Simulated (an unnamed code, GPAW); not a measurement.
# Si/Mo(110): simulated STM images

What would a tunnelling microscope show on Si/Mo(110)?

Method: unnamed-code plane waves; slab in vacuum with a dipole correction, relaxation; PAW set soft_1, in the first sound run; inputs show where later runs differ, in GPAW 26.7.0 and the unnamed code.

**1. Starting point**

The cell holds 17 atoms: 16 Mo and 1 Si. Cell: a = 5.456 Å, b = 5.456 Å, c = 24.976 Å, α = 90.0°, β = 90.0°, γ = 70.5°. Vacuum lies along c.

**2. Relaxing the atoms**

Forces are removed first; all later runs use this geometry. The lowest 8 atoms are held at bulk positions and keep their forces.

File input.yaml:

```yaml
crystal:
  lattice:
    - [4.4547727215, -3.15, 0.0]
    - [4.4547727215, 3.15, 0.0]
    - [0.0, 0.0, 24.9759945711]
  atoms:
    - { symbol: Mo, position: [0.0, 0.0, 0.3203075648] }
    - { symbol: Mo, position: [0.25, 0.25, 0.4094886525] }
    - { symbol: Mo, position: [0.0, 0.0, 0.4986697401] }
    - { symbol: Mo, position: [0.25, 0.25, 0.5878508277] }
    - { symbol: Mo, position: [0.0, 0.5, 0.3203075648] }
    - { symbol: Mo, position: [0.25, 0.75, 0.4094886525] }
    - { symbol: Mo, position: [0.0, 0.5, 0.4986697401] }
    - { symbol: Mo, position: [0.25, 0.75, 0.5878508277] }
    - { symbol: Mo, position: [0.5, 0.0, 0.3203075648] }
    - { symbol: Mo, position: [0.75, 0.25, 0.4094886525] }
    - { symbol: Mo, position: [0.5, 0.0, 0.4986697401] }
    - { symbol: Mo, position: [0.75, 0.25, 0.5878508277] }
    - { symbol: Mo, position: [0.5, 0.5, 0.3203075648] }
    - { symbol: Mo, position: [0.75, 0.75, 0.4094886525] }
    - { symbol: Mo, position: [0.5, 0.5, 0.4986697401] }
    - { symbol: Mo, position: [0.75, 0.75, 0.5878508277] }
    - { symbol: Si, position: [0.0, 0.0, 0.6796924352] }
kpoints:
  mp_grid: { grid: [6, 6, 1] }
hamiltonian:
  xc: pbe
  pseudopotentials: { kind: paw, paw: { folder: soft_1 } }
scf:
  occupations: { method: fermi_dirac, width: 0.1 }
efield:
  axis: 3
  dipole_correction: true
  ramp_width: 0.05
relax:
  f_tol: 0.02
  max_steps: 60
  constraints: [{ sites: [0, 1, 4, 5, 8, 9, 12, 13] }]
output:
  write_potential: true
  write_density: true
  volumetric_format: npy
```

Run with:

```sh
$ dft run input.yaml --threads 4 --pin off --max-ram 8192MiB --backend cpu --events-out ev --progress --plain --runs-dir out
```

Numbers of over 12 decimals in the logs are rounded to 6 here.

What it wrote:

```text
Engine: dft, x86_64-unknown-linux-gnu
Pseudopotentials: kind: paw
Pseudopotential: Mo, paw, valence charge 14, recommended cutoff 420 eV (normal), soft_1/Mo.paw
Pseudopotential: Si, paw, valence charge 4, recommended cutoff 420 eV (normal), soft_1/Si.paw
Functional definition: PBE
  parameter kappa = 0.804
  parameter beta = 0.066725
  exchange = pbe_x(kappa = kappa, mu = beta*pi^2/3)
  correlation = pbe_c(beta = beta)
Crystal: 17 atoms, lattice volume = 700.953 Å³
Basis set: ecut = 420 eV, 13683 PW (Γ), exchange–correlation on 80×80×360 points (8 copies of the dense FFT grid, shifted against one another)
Bands: 137, of which v1, the nominal top of the filled ones, is band 114 counted from 1 (113 counted from 0)
Symmetry: 4 space group operations
Space group: Cmm2 (ITA 35), of the structure as read, at distance tolerance 8.9e-5 Å
k-points: 13 of 36
Non-local potential: Mo, projectors of the file, l = 0: 3, l = 1: 2, l = 2: 2, l = 3: 1
Non-local potential: Si, projectors of the file, l = 0: 2, l = 1: 2, l = 2: 1
PAW form: soft (Blöchl's): semilocal exchange-correlation on the pseudo side does not see the compensation charge
PAW one-centre angular grid: Mo, 590 points (default); XC on 64 Gauss nodes
PAW one-centre angular grid: Si, 110 points (default); XC on 64 Gauss nodes
Initial density: superposition of atomic densities (neutral atoms: chi_scale 0, normalization atom)
Initial wavefunctions: pseudopotential atomic-orbital guess
Functional: x = pbe(κ = 0.804, μ = 0.219515), c = pbe(β = 0.066725)
SCF iter   1: F=—  HF=-79934.913342 eV  |F-HF|=—  |Δ(HF+E_count)|=         —  Δρ=6.28e-2  dr2=6.84e1  ethr=3.10e-3  p=0.000 e·Å  D=7.38e-8 V/Å  ΔV_dip=-0.00 eV  dr2_dipole=2.23e0  V_vac-E_F(+/−)=6.15/6.15 eV  ⟨swp⟩=9.8  Hψ=8947  notcnv=0
efield: sawtooth ramp at fractional position 0.9750 (placed from the atoms, in the widest stretch of the axis that holds none; the zero of the levels goes with the place), width 0.0500; the density the first Hamiltonian is built on has a dipole p = 0.000 e·Å; the dipole correction subtracts the counter field D = 7.38e-8 V/Å, which shifts the + side's vacuum level by -0.00 eV against the − side's; the planar-averaged density in the ramp window peaks in size at 1.2e-6 e/Å³
preconditioner: auto → LDOS  [metal: Δε(μ)=0.017 eV  Ē_g=4.277 eV  σ=0.100 eV  W_gap=0.04  n_scr=124 (ndim 8)  ℏωp=14.0 eV  f_vac=0.530  D(μ)=12.66/eV (n_scr^D=76)  β→1.0]
SCF iter   2: F=—  HF=-79928.181130 eV  |F-HF|=—  |Δ(HF+E_count)|=    6.73e0  Δρ=4.27e-2  dr2=2.89e1  ethr=3.10e-3  p=-0.064 e·Å  D=-1.66e-2 V/Å  ΔV_dip=0.41 eV  dr2_dipole=3.32e-1  V_vac-E_F(+/−)=4.92/4.50 eV  ⟨swp⟩=4.2  Hψ=4859  notcnv=0
SCF iter   3: F=—  HF=-79923.114562 eV  |F-HF|=—  |Δ(HF+E_count)|=    5.07e0  Δρ=7.78e-3  dr2=9.30e-1  ethr=3.10e-3  p=-0.025 e·Å  D=-6.52e-3 V/Å  ΔV_dip=0.16 eV  dr2_dipole=2.01e-2  V_vac-E_F(+/−)=5.17/5.01 eV  ⟨swp⟩=3.5  Hψ=4088  notcnv=0
SCF iter   4: F=—  HF=-79922.943760 eV  |F-HF|=—  |Δ(HF+E_count)|=   1.71e-1  Δρ=2.74e-3  dr2=1.10e-1  ethr=4.08e-4  p=-0.041 e·Å  D=-1.06e-2 V/Å  ΔV_dip=0.27 eV  dr2_dipole=5.90e-5  V_vac-E_F(+/−)=5.07/4.80 eV  ⟨swp⟩=3.3  Hψ=3945  notcnv=0
SCF iter   5: F=—  HF=-79922.926788 eV  |F-HF|=—  |Δ(HF+E_count)|=   1.70e-2  Δρ=8.49e-4  dr2=9.52e-3  ethr=4.84e-5  p=-0.041 e·Å  D=-1.06e-2 V/Å  ΔV_dip=0.26 eV  dr2_dipole=2.01e-4  V_vac-E_F(+/−)=5.02/4.75 eV  ⟨swp⟩=2.4  Hψ=2778  notcnv=0
SCF iter   6: F=—  HF=-79922.928599 eV  |F-HF|=—  |Δ(HF+E_count)|=   1.81e-3  Δρ=3.39e-4  dr2=1.49e-3  ethr=4.17e-6  p=-0.043 e·Å  D=-1.11e-2 V/Å  ΔV_dip=0.28 eV  dr2_dipole=9.04e-5  V_vac-E_F(+/−)=4.99/4.71 eV  ⟨swp⟩=2.2  Hψ=2638  notcnv=0
SCF iter   7: F=—  HF=-79922.928850 eV  |F-HF|=—  |Δ(HF+E_count)|=   2.51e-4  Δρ=1.16e-4  dr2=2.77e-4  ethr=6.54e-7  p=-0.045 e·Å  D=-1.17e-2 V/Å  ΔV_dip=0.29 eV  dr2_dipole=7.30e-5  V_vac-E_F(+/−)=4.98/4.68 eV  ⟨swp⟩=2.2  Hψ=2565  notcnv=0
SCF iter   8: F=—  HF=-79922.928871 eV  |F-HF|=—  |Δ(HF+E_count)|=   2.10e-5  Δρ=7.59e-5  dr2=9.62e-5  ethr=1.22e-7  p=-0.047 e·Å  D=-1.20e-2 V/Å  ΔV_dip=0.30 eV  dr2_dipole=6.42e-6  V_vac-E_F(+/−)=4.97/4.67 eV  ⟨swp⟩=2.8  Hψ=2799  notcnv=0
SCF iter   9: F=-79922.928869 eV  HF=-79922.928871 eV  |F-HF|=1.43e-6  |Δ(HF+E_count)|=   5.38e-7  Δρ=1.72e-5  dr2=4.22e-6  ethr=4.39e-9  p=-0.047 e·Å  D=-1.22e-2 V/Å  ΔV_dip=0.31 eV  dr2_dipole=1.92e-10  V_vac-E_F(+/−)=4.97/4.66 eV  ⟨swp⟩=11.9  Hψ=17932  notcnv=0
SCF 1 converged in 9 iterations: F = -79922.928869 eV  dr2 = 4.22e-6
  greatest PAW one-centre occupation: 0.999 electrons in one spin orbital (limit 2), on the Mo atom at site 14 (counted from 0), in its partial waves of l = 0
relax step   1: F+E_penalty+E_count = -79922.92886911 eV  Δ(F+E_penalty+E_count) = +0.000e0 eV  max|allowed force component| = 2.721e0 eV/Å  Δτ_max = 0.0000 Å  (9 SCF iters, dr2 threshold 1.00e-5 eV, accepted)
Initial density: handed on by an earlier stage of this run
Initial wavefunctions: those handed on with the density
iter 1 solved again at ethr=5.35e-4 eV; its pass at ethr=3.10e-3 eV (dr2=1.22e0 eV) is discarded
SCF iter   1: F=—  HF=-79923.519115 eV  |F-HF|=—  |Δ(HF+E_count)|=         —  Δρ=4.11e-3  dr2=1.31e0  ethr=5.35e-4  p=-0.047 e·Å  D=-1.22e-2 V/Å  ΔV_dip=0.31 eV  dr2_dipole=5.07e-1  V_vac-E_F(+/−)=5.00/4.69 eV  ⟨swp⟩=1.9  Hψ=5383  notcnv=0
efield: sawtooth ramp at fractional position 0.9750 (handed on by an earlier solve), width 0.0500; the density the first Hamiltonian is built on has a dipole p = -0.047 e·Å; the dipole correction subtracts the counter field D = -1.22e-2 V/Å, which shifts the + side's vacuum level by +0.31 eV against the − side's; the planar-averaged density in the ramp window peaks in size at 1.6e-6 e/Å³
preconditioner: auto → LDOS  [metal: Δε(μ)=0.069 eV  Ē_g=3.821 eV  σ=0.100 eV  W_gap=0.17  n_scr=124 (ndim 8)  ℏωp=14.0 eV  f_vac=0.539  D(μ)=12.64/eV (n_scr^D=76)  β→1.0]
SCF iter   2: F=—  HF=-79923.486406 eV  |F-HF|=—  |Δ(HF+E_count)|=   3.27e-2  Δρ=2.40e-3  dr2=1.58e-1  ethr=5.35e-4  p=-0.056 e·Å  D=-1.45e-2 V/Å  ΔV_dip=0.36 eV  dr2_dipole=7.45e-3  V_vac-E_F(+/−)=5.01/4.65 eV  ⟨swp⟩=2.3  Hψ=2721  notcnv=0
SCF iter   3: F=—  HF=-79923.477247 eV  |F-HF|=—  |Δ(HF+E_count)|=   9.16e-3  Δρ=1.16e-3  dr2=2.87e-2  ethr=6.94e-5  p=-0.060 e·Å  D=-1.54e-2 V/Å  ΔV_dip=0.38 eV  dr2_dipole=5.00e-4  V_vac-E_F(+/−)=5.04/4.65 eV  ⟨swp⟩=2.4  Hψ=2830  notcnv=0
[...]
relax step   4: F+E_penalty+E_count = -79923.82353780 eV  Δ(F+E_penalty+E_count) = -5.222e-2 eV  max|allowed force component| = 3.878e-1 eV/Å  Δτ_max = 0.1947 Å  (6 SCF iters, dr2 threshold 3.62e-5 eV, accepted)
[...]
relax step   5: F+E_penalty+E_count = -79923.84890459 eV  Δ(F+E_penalty+E_count) = -2.537e-2 eV  max|allowed force component| = 5.165e-2 eV/Å  Δτ_max = 0.0361 Å  (5 SCF iters, dr2 threshold 1.37e-5 eV, accepted)
SCF iter   1: F=—  HF=-79923.849461 eV  |F-HF|=—  |Δ(HF+E_count)|=         —  Δρ=4.26e-4  dr2=1.61e-3  ethr=5.50e-6  p=-0.047 e·Å  D=-1.20e-2 V/Å  ΔV_dip=0.30 eV  dr2_dipole=9.98e-5  V_vac-E_F(+/−)=4.93/4.63 eV  ⟨swp⟩=2.5  Hψ=2945  notcnv=0
efield: sawtooth ramp at fractional position 0.9750 (handed on by an earlier solve), width 0.0500; the density the first Hamiltonian is built on has a dipole p = -0.047 e·Å; the dipole correction subtracts the counter field D = -1.20e-2 V/Å, which shifts the + side's vacuum level by +0.30 eV against the − side's; the planar-averaged density in the ramp window peaks in size at 2.2e-6 e/Å³
preconditioner: auto → LDOS  [metal: Δε(μ)=0.026 eV  Ē_g=3.862 eV  σ=0.100 eV  W_gap=0.06  n_scr=124 (ndim 8)  ℏωp=14.0 eV  f_vac=0.547  D(μ)=12.26/eV (n_scr^D=76)  β→1.0]
SCF iter   2: F=—  HF=-79923.849381 eV  |F-HF|=—  |Δ(HF+E_count)|=   7.96e-5  Δρ=1.71e-4  dr2=4.36e-4  ethr=7.08e-7  p=-0.047 e·Å  D=-1.21e-2 V/Å  ΔV_dip=0.30 eV  dr2_dipole=4.89e-6  V_vac-E_F(+/−)=4.93/4.63 eV  ⟨swp⟩=2.8  Hψ=3569  notcnv=0
SCF iter   3: F=—  HF=-79923.849332 eV  |F-HF|=—  |Δ(HF+E_count)|=   4.94e-5  Δρ=7.35e-5  dr2=8.67e-5  ethr=1.91e-7  p=-0.047 e·Å  D=-1.20e-2 V/Å  ΔV_dip=0.30 eV  dr2_dipole=8.50e-9  V_vac-E_F(+/−)=4.93/4.63 eV  ⟨swp⟩=2.6  Hψ=3061  notcnv=0
SCF iter   4: F=—  HF=-79923.849541 eV  |F-HF|=—  |Δ(HF+E_count)|=   2.08e-4  Δρ=1.81e-5  dr2=3.45e-6  ethr=3.80e-8  p=-0.047 e·Å  D=-1.20e-2 V/Å  ΔV_dip=0.30 eV  dr2_dipole=3.13e-11  V_vac-E_F(+/−)=4.93/4.63 eV  ⟨swp⟩=2.4  Hψ=2596  notcnv=0
SCF iter   5: F=—  HF=-79923.849540 eV  |F-HF|=—  |Δ(HF+E_count)|=   4.84e-7  Δρ=4.93e-6  dr2=2.90e-7  ethr=1.51e-9  p=-0.047 e·Å  D=-1.20e-2 V/Å  ΔV_dip=0.30 eV  dr2_dipole=2.13e-9  V_vac-E_F(+/−)=4.93/4.63 eV  ⟨swp⟩=2.8  Hψ=3329  notcnv=0
SCF iter   6: F=-79923.849540 eV  HF=-79923.849540 eV  |F-HF|=1.47e-8  |Δ(HF+E_count)|=   1.50e-7  Δρ=1.86e-6  dr2=5.02e-8  ethr=4.39e-11  p=-0.047 e·Å  D=-1.20e-2 V/Å  ΔV_dip=0.30 eV  dr2_dipole=1.05e-9  V_vac-E_F(+/−)=4.93/4.63 eV  ⟨swp⟩=11.1  Hψ=14253  notcnv=0
SCF 6 converged in 6 iterations: F = -79923.849540 eV  dr2 = 5.02e-8
relax step   6: F+E_penalty+E_count = -79923.84954018 eV  Δ(F+E_penalty+E_count) = -6.356e-4 eV  max|allowed force component| = 7.150e-3 eV/Å  Δτ_max = 0.0072 Å  (6 SCF iters, accepted)
NSCF: frozen V_eff on 13 k-points
the band table was solved once a step of the walk had ended and its energy, with any forces and stress, was formed, with the checks that follow a solve (7419 applications of the Hamiltonian). They found nothing against the state; the energy, forces and stress were not computed again (output.eigenvalues in the input reference)
WARN: The input density's exchange-correlation potential varies sharply where the density is thin. Do not read a vacuum level from v_tot or v_xc, or from such a field of the output density. On a cell that repeats whose density bears no net charge and no dipole along the vacuum's axis use v_es (v_loc + v_h of the components); under efield.dipole_correction with no amplitude use v_es + v_field, which holds any external [...]
SCF converged after 6 iterations
Free energy (F): -79923.849540 eV
Harris-Foulkes:  -79923.849540 eV  (|F-HF|=1.47e-8)
Internal energy: -79923.427030 eV  (E = F + TS)
E sigma→0 (E₀):  -79923.638285 eV
Entropy (-TS):   -0.422510 eV (-24.854 meV/atom)
Fermi energy:    4.794266 eV
Dipole field:    D = -0.012029 V/Å  (p = -0.046598 e·Å, saw-weighted, corrected)
Work function:   Φ+ = 4.9300 eV   Φ− = 4.6296 eV
Levels:          The Fermi level and band energies are counted from a zero that moves with the ramp; work functions are not
--- Per-component energies (eV) ---
  E_band       = -4493.036612
  E_kinetic    = 6774.907997
  E_local      = -300030.406957  (includes V_loc(G=0)·N_el)
  E_nonlocal   = 2401.113506
  E_hartree    = 146234.384421
  E_xc         = -2863.358292
  E_vxc        = -3545.540572  (∫ρ·V_xc dr)
  E_paw        = -51901.295982  (= ΣΔE_a)
  E_vpaw       = -2558.987659  (= ΣTr[D̂ρ^β])
  E_aug_tail   = 0.000827  (compensation charges beyond the density's cutoff)
  E_efield     = 0.000280  (sawtooth field / dipole correction)
  E_vefield    = -2.902767  (∫n·V_field dr)
  E_ewald      = 119461.227169
  E_smearing   = -0.422510  (= −TS)
  E_closure    = 0.000000  (closes the sum)
  Σ components = -79923.849540   (vs F -79923.849540, Δ=0.00e0)
--- Forces (eV/Å), atoms counted from 1 ---
  atom   1  Mo    -0.00000000     0.00000000     0.46840750
  atom   2  Mo    -0.06547119     0.00000000    -0.53598405
  atom   3  Mo    -0.00000000    -0.00000000     0.00226531
  atom   4  Mo     0.00252062    -0.00000000     0.00281013
  atom   5  Mo    -0.00000000     0.00000000     0.55259980
  atom   6  Mo     0.00000000    -0.01175020    -0.50138899
  atom   7  Mo     0.00000000     0.00000000     0.00033514
  atom   8  Mo     0.00000000     0.00080707    -0.00714961
  atom   9  Mo    -0.00000000    -0.00000000     0.55259980
  atom  10  Mo     0.00000000     0.01175020    -0.50138899
  atom  11  Mo    -0.00000000     0.00000000     0.00033514
  atom  12  Mo     0.00000000    -0.00080707    -0.00714961
  atom  13  Mo    -0.00000000     0.00000000     0.50452258
  atom  14  Mo     0.06547119    -0.00000000    -0.53598405
  atom  15  Mo     0.00000000    -0.00000000    -0.00144756
  atom  16  Mo    -0.00252062     0.00000000     0.00281013
  atom  17  Si    -0.00000000    -0.00000000     0.00378764
  max |Σ_I F_I| component: 1.97e-5 eV/Å
--- Band table (eV; the first three rows and the last of 13) ---
  k-point 0: bands = [... 110 lower, 5.2875, 5.3248, 5.6779, 5.7040, 5.7451, 5.7966, 5.9671, 6.0416, ... 19 higher]
  k-point 1: bands = [... 110 lower, 5.0940, 5.2228, 5.3375, 5.4112, 5.5187, 5.7705, 5.7928, 5.8461, ... 19 higher]
  k-point 2: bands = [... 110 lower, 4.3945, 4.4880, 4.5746, 4.6646, 5.0991, 5.2695, 5.3176, 5.5005, ... 19 higher]
  k-point 12: bands = [... 110 lower, 4.0737, 4.0936, 4.1129, 4.1611, 4.2481, 4.2814, 4.5139, 4.5651, ... 19 higher]
--- Relaxed structure (6 steps of the walk, 6 accepted, 0 SCFs on fresh bases) ---
  F+E_penalty+E_count = -79923.84954018 eV   max|allowed force component| = 7.150e-3 eV/Å
  atoms:
    - { symbol: Mo, position: [0.0, 0.0, 0.3203075648] }
    - { symbol: Mo, position: [0.250000, 0.250000, 0.409489] }
    - { symbol: Mo, position: [-1.0866661370200619e-19, -1.0866661370200657e-19, 0.499368] }
    - { symbol: Mo, position: [0.245479, 0.245479, 0.588313] }
    - { symbol: Mo, position: [-2.7755575615628914e-17, 0.5, 0.3203075648] }
    - { symbol: Mo, position: [0.250000, 0.75, 0.409489] }
    - { symbol: Mo, position: [-2.7755575615628914e-17, 0.5, 0.499900] }
    - { symbol: Mo, position: [0.260179, 0.739821, 0.585598] }
    - { symbol: Mo, position: [0.5, -2.7755575615628914e-17, 0.3203075648] }
    - { symbol: Mo, position: [0.75, 0.250000, 0.409489] }
    - { symbol: Mo, position: [0.5, -2.7755575615628914e-17, 0.499900] }
    - { symbol: Mo, position: [0.739821, 0.260179, 0.585598] }
    - { symbol: Mo, position: [0.500000, 0.500000, 0.3203075648] }
    - { symbol: Mo, position: [0.75, 0.75, 0.409489] }
    - { symbol: Mo, position: [0.500000, 0.500000, 0.498483] }
    - { symbol: Mo, position: [0.754521, 0.754521, 0.588313] }
    - { symbol: Si, position: [3.4001269881096356e-18, 3.4001269881096294e-18, 0.657843] }
```

It took 2.1 min on 4 threads of Intel Xeon 6975P-C (Granite Rapids), shared host; peak memory 2.4 GiB; 7.8 min of CPU time.

Step by step:

| step | energy less that of the first step (eV) | largest force component (eV/Å) |
| --- | --- | --- |
| 1 | 0.0000 | 2.7209 |
| 2 | -0.5446 | 2.0847 |
| 3 | -0.8425 | 0.6299 |
| 4 | -0.8947 | 0.3878 |
| 5 | -0.9200 | 0.0516 |
| 6 | -0.9207 | 0.0072 |

The run keeps the 4 symmetry operations that it works with, so distortions that break them were not tested.

The atoms that moved most (Å):

| atom | dx | dy | dz | length |
| --- | --- | --- | --- | --- |
| Si17 | 0.000 | 0.000 | -0.546 | 0.546 |
| Mo12 | 0.000 | 0.064 | -0.056 | 0.085 |
| Mo8 | 0.000 | -0.064 | -0.056 | 0.085 |
| Mo16 | 0.040 | 0.000 | 0.012 | 0.042 |
| Mo4 | -0.040 | 0.000 | 0.012 | 0.042 |
| Mo7 | 0.000 | 0.000 | 0.031 | 0.031 |
| Mo11 | 0.000 | 0.000 | 0.031 | 0.031 |
| Mo3 | 0.000 | 0.000 | 0.017 | 0.017 |

This step gave:

* free energy: -79923.8495 eV
* smearing term TS: 0.4225 eV
* symmetry operations: 4
* upper work function: 4.930 eV
* lower work function: 4.630 eV
* dipole along the normal: -0.04660 e·Å
* dipole field: -0.01203 V/Å
* vacuum level above: 9.724 eV
* vacuum level below: 9.424 eV

Table of electrostatic potential energy of an electron (with the applied field's), less the Fermi level, planar mean by z:

| z (Å) | electrostatic potential energy of an electron (with the applied field's), less the Fermi level, planar mean (eV) |
| --- | --- |
| 0.0 | 4.78 |
| 0.5 | 4.66 |
| 1.0 | 4.63 |
| 1.5 | 4.63 |
| 2.0 | 4.63 |
| 2.5 | 4.63 |
| 3.0 | 4.63 |
| 3.5 | 4.63 |
| 4.0 | 4.63 |
| 4.5 | 4.61 |
| 5.0 | 4.58 |
| 5.5 | 4.46 |
| 6.0 | 4.06 |
| 6.5 | 2.80 |
| 7.0 | -1.38 |
| 7.5 | -14.1 |
| 8.0 | -22.4 |
| 8.5 | -14.1 |
| 9.0 | -2.65 |
| 9.5 | -7.79 |
| 10.0 | -21.0 |
| 10.5 | -20.0 |
| 11.0 | -6.66 |
| 11.5 | -2.97 |
| 12.0 | -15.1 |
| 12.5 | -22.9 |
| 13.0 | -13.5 |
| 13.5 | -2.85 |
| 14.0 | -9.50 |
| 14.5 | -21.4 |
| 15.0 | -18.3 |
| 15.5 | -5.00 |
| 16.0 | -0.659 |
| 16.5 | 0.490 |
| 17.0 | 1.97 |
| 17.5 | 4.07 |
| 18.0 | 4.69 |
| 18.5 | 4.87 |
| 19.0 | 4.91 |
| 19.5 | 4.93 |
| 20.0 | 4.93 |
| 20.5 | 4.93 |
| 21.0 | 4.93 |
| 21.5 | 4.93 |
| 22.0 | 4.93 |
| 22.5 | 4.93 |
| 23.0 | 4.93 |
| 23.5 | 4.93 |
| 24.0 | 4.93 |
| 24.5 | 4.89 |

The valence density, planar mean oscillates, so the rows of the table below give means over windows of 2.22 Å about each position, cut where the curve ends. Its maxima inside the range that stand out by 2 % of the span (Å: e/Å³): 8.0: 1.62, 10.3: 1.62, 12.5: 1.62, 14.7: 1.62. Its minima: 9.2: 0.326, 11.4: 0.315, 13.6: 0.342.

The valence density, planar mean by z; means over each step:

| z (Å) | valence density, planar mean (e/Å³) |
| --- | --- |
| 3.33 | 8.0e-5 |
| 5.55 | 0.0152 |
| 7.77 | 0.847 |
| 9.99 | 0.896 |
| 12.21 | 0.896 |
| 14.43 | 0.900 |
| 16.65 | 0.102 |
| 18.87 | 0.00288 |
| 21.09 | 7.7e-6 |

The relaxation lowered the energy of the cell by 0.921 eV.

[end of part 1 of 3]

[Logs are printed without paths, hosts, clocks, repeated set-up lines and the standing remarks that a program may print on its own settings, such as how far it seeks lower states.]

[Hosts, paths, dates, database ids (printed as entryN), source tags and the programs' standing remarks are cut or masked in the printed files.]
